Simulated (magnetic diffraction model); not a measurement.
**Solving a magnetic structure from powder neutron data: Co2BiB2C**

Space group I4/mmm (no. 139), a = 3.6660 Å, c = 10.4270 Å.

```csv
site,atom,x,y,z
2b,Bi,1/2,1/2,0
4d,Co,1/2,0,1/4
2a,C,0,0,0
4e,B,1/2,1/2,0.3602
```

This is a made-up structure (elements placed in a structure type, unrelaxed), so the numbers test the method and describe no known phase.

Only Co is taken to order (form factors of Co2+); orders and moment sizes are assumed, and not adapted to the symmetry. Radiation: neutrons of λ = 1.909 Å (absorption by B left out), 3° to 100°; isotropic B of 0.32 Å² (Bi), 0.49 Å² (Co), 0.59 Å² (C) and 0.72 Å² (B). Simulated constant-wavelength pattern: nuclear and magnetic terms add, the magnetic one as |2.695 fm × Σ f S⊥ exp(2πi Q·r) exp(−B s²)|², summed over all Q at one angle with the factor 1/(sin²θ cos θ). For collinear order S is the moment m, which repeats by lattice and centring translations R with the sign exp(−2πi k·R). Free-ion form factors, Sears's scattering lengths of 1992, no absorption; a label names one of the reflections at its angle. The strongest nuclear line in the range is 100, and lines under 0.2 are left out.

Above the ordering temperature:

```csv
2θ (°),index,I
21.10,(0 0 2),24.8
32.04,(1 0 1),14.9
42.96,(0 0 4),10.1
43.21,(1 1 0),79.6
44.47,(1 0 3),43.7
48.56,(1 1 2),100.0
62.76,(2 0 0),91.2
63.55,(1 0 5),5.4
66.63,(0 0 6),11.0
67.01,(2 0 2),12.2
72.22,(2 1 1),6.5
79.08,(2 0 4),15.7
80.14,(2 1 3),34.0
82.79,(1 1 6),86.8
87.52,(1 0 7),7.9
94.16,(0 0 8),22.2
94.86,(2 2 0),53.1
95.56,(2 1 5),6.7
98.38,(2 0 6),27.4
98.72,(2 2 2),7.9
```

Below it (cell unchanged):

| 2θ (°) | I |
| --- | --- |
| 21.10 | 79.0 |
| 32.04 | 14.9 |
| 42.96 | 18.9 |
| 43.21 | 88.2 |
| 44.47 | 43.7 |
| 48.56 | 114.4 |
| 62.57 | 7.7 |
| 62.76 | 93.8 |
| 63.55 | 5.4 |
| 66.63 | 13.1 |
| 67.01 | 16.7 |
| 72.22 | 6.5 |
| 79.08 | 18.5 |
| 80.14 | 34.0 |
| 82.79 | 89.8 |
| 87.52 | 7.9 |
| 94.16 | 22.8 |
| 94.86 | 53.6 |
| 95.56 | 6.7 |
| 98.38 | 28.9 |
| 98.72 | 8.8 |

**Question.** Find the propagation vector, then choose among these models:
A. collinear moments along [010], 2.46 μB on Co; signs + at (1/2, 0, 1/4), − at (0, 1/2, 1/4)
B. collinear moments along [110], 2.46 μB on Co; signs + at (1/2, 0, 1/4), + at (0, 1/2, 1/4)
C. collinear moments along [110], 2.46 μB on Co; signs + at (1/2, 0, 1/4), − at (0, 1/2, 1/4)
D. collinear moments along [010], 2.46 μB on Co; signs + at (1/2, 0, 1/4), + at (0, 1/2, 1/4)

No line moves, and magnetic intensity falls on nuclear lines such as the one at 21.10°, so the magnetic cell equals the chemical primitive cell: k = 0.

Magnetic intensity, observed (below minus above) and for each model:

| 2θ (°) | index | observed | A | B | C | D |
| --- | --- | --- | --- | --- | --- | --- |
| 21.10 | (0 0 2) | 54.2 | <0.2 | 54.2 | <0.2 | 54.2 |
| 32.04 | (1 0 1) | <0.2 | 43.8 | <0.2 | 43.8 | <0.2 |
| 42.96 | (0 0 4) | 8.8 | <0.2 | 8.8 | <0.2 | 8.8 |
| 43.21 | (1 1 0) | 8.6 | <0.2 | 8.6 | <0.2 | 8.6 |
| 44.47 | (1 0 3) | <0.2 | 24.1 | <0.2 | 24.1 | <0.2 |
| 48.56 | (1 1 2) | 14.4 | <0.2 | 14.4 | <0.2 | 14.4 |
| 62.57 | (1 1 4) | 7.7 | <0.2 | 7.7 | <0.2 | 7.7 |
| 63.55 | (1 0 5) | <0.2 | 8.5 | <0.2 | 8.5 | <0.2 |

Models B and D match alike on every line, so these data can't choose among them (such ties are often domains of one structure).

The structure used: k = (0 0 0), collinear moments along [010], 2.46 μB on Co; signs + at (1/2, 0, 1/4), + at (0, 1/2, 1/4).

[Logs are printed without paths, hosts, clocks, repeated set-up lines and the standing remarks that a program may print on its own settings, such as how far it seeks lower states.]
